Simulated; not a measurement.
Computed results, one entry a study.

```xyz
17
Lattice="5.501 0.000 0.000 2.751 4.764 0.000 0.000 0.000 26.160" Properties=species:S:1:pos:R:3 subject="Simulated STM of Pd(111)-(2x2)-Ag, hcp site" method="plane-wave DFT, PBE, built-in PAW; Tersoff-Hamann images (and 1 further level or step)" program="unnamed code" settings_of_one_run="cutoff 420 eV, 12×12×1 k-mesh, Fermi-Dirac occupations, smearing width 0.05 eV, surface Pd(111)-(2x2)-Ag, hcp site, biases (-0.1, -0.5, -1, 0.1, 0.5, 1) V, heights (3, 5) Å, PAW set soft 2" cost="4 runs, 6.2 min in all on 4 threads of Arm Neoverse V2, shared host (the runs of this entry)" notes="The program’s warnings: xc potential rough in thin density. Windows of 0.1 eV or less hold few states of the mesh, so their images are sensitive to sampling. The in-plane cell was held at the value typed in, not relaxed. Spin-orbit coupling is left out, which matters for the bands of elements this heavy." work_function="3.88 eV" filled_states_sample_bias_minus_0p1_v_setpoint_the_mean_density_at_3_a="corrugation 0.78 Å, highest over Ag" filled_states_sample_bias_minus_0p1_v_setpoint_the_mean_density_at_5_a="corrugation 0.26 Å, highest over Ag" filled_states_sample_bias_minus_0p5_v_setpoint_the_mean_density_at_3_a="corrugation 0.87 Å, highest over Ag" filled_states_sample_bias_minus_0p5_v_setpoint_the_mean_density_at_5_a="corrugation 0.32 Å, highest over Ag" filled_states_sample_bias_minus_1_v_setpoint_the_mean_density_at_3_a="corrugation 0.92 Å, highest over Ag" filled_states_sample_bias_minus_1_v_setpoint_the_mean_density_at_5_a="corrugation 0.35 Å, highest over Ag" empty_states_sample_bias_plus_0p1_v_setpoint_the_mean_density_at_3_a="corrugation 1.0 Å, highest over Ag" empty_states_sample_bias_plus_0p1_v_setpoint_the_mean_density_at_5_a="corrugation 0.48 Å, highest over Ag" empty_states_sample_bias_plus_0p5_v_setpoint_the_mean_density_at_3_a="corrugation 1.2 Å, highest over Ag" empty_states_sample_bias_plus_0p5_v_setpoint_the_mean_density_at_5_a="corrugation 0.48 Å, highest over Ag" empty_states_sample_bias_plus_1_v_setpoint_the_mean_density_at_3_a="corrugation 1.2 Å, highest over Ag" empty_states_sample_bias_plus_1_v_setpoint_the_mean_density_at_5_a="corrugation 0.45 Å, highest over Ag"
Pd    0.000    0.000    8.500
Pd    1.375    2.382    8.500
Pd    2.751    0.000    8.500
Pd    4.126    2.382    8.500
Pd    1.375    0.794   10.746
Pd    2.751    3.176   10.746
Pd    4.126    0.794   10.746
Pd    5.501    3.176   10.746
Pd    2.751    1.588   13.044
Pd    4.124    3.972   13.047
Pd    5.501    1.585   13.047
Pd    6.879    3.972   13.047
Pd    0.000    0.000   15.391
Pd    1.357    2.393   15.348
Pd    2.751   -0.021   15.348
Pd    4.145    2.393   15.348
Ag    2.751    1.588   17.538
```

[Logs are printed without paths, hosts, clocks, repeated set-up lines and the standing remarks that a program may print on its own settings, such as how far it seeks lower states.]

[Hosts, paths, dates, database ids (printed as entryN), source tags and the programs' standing remarks are cut or masked in the printed files.]
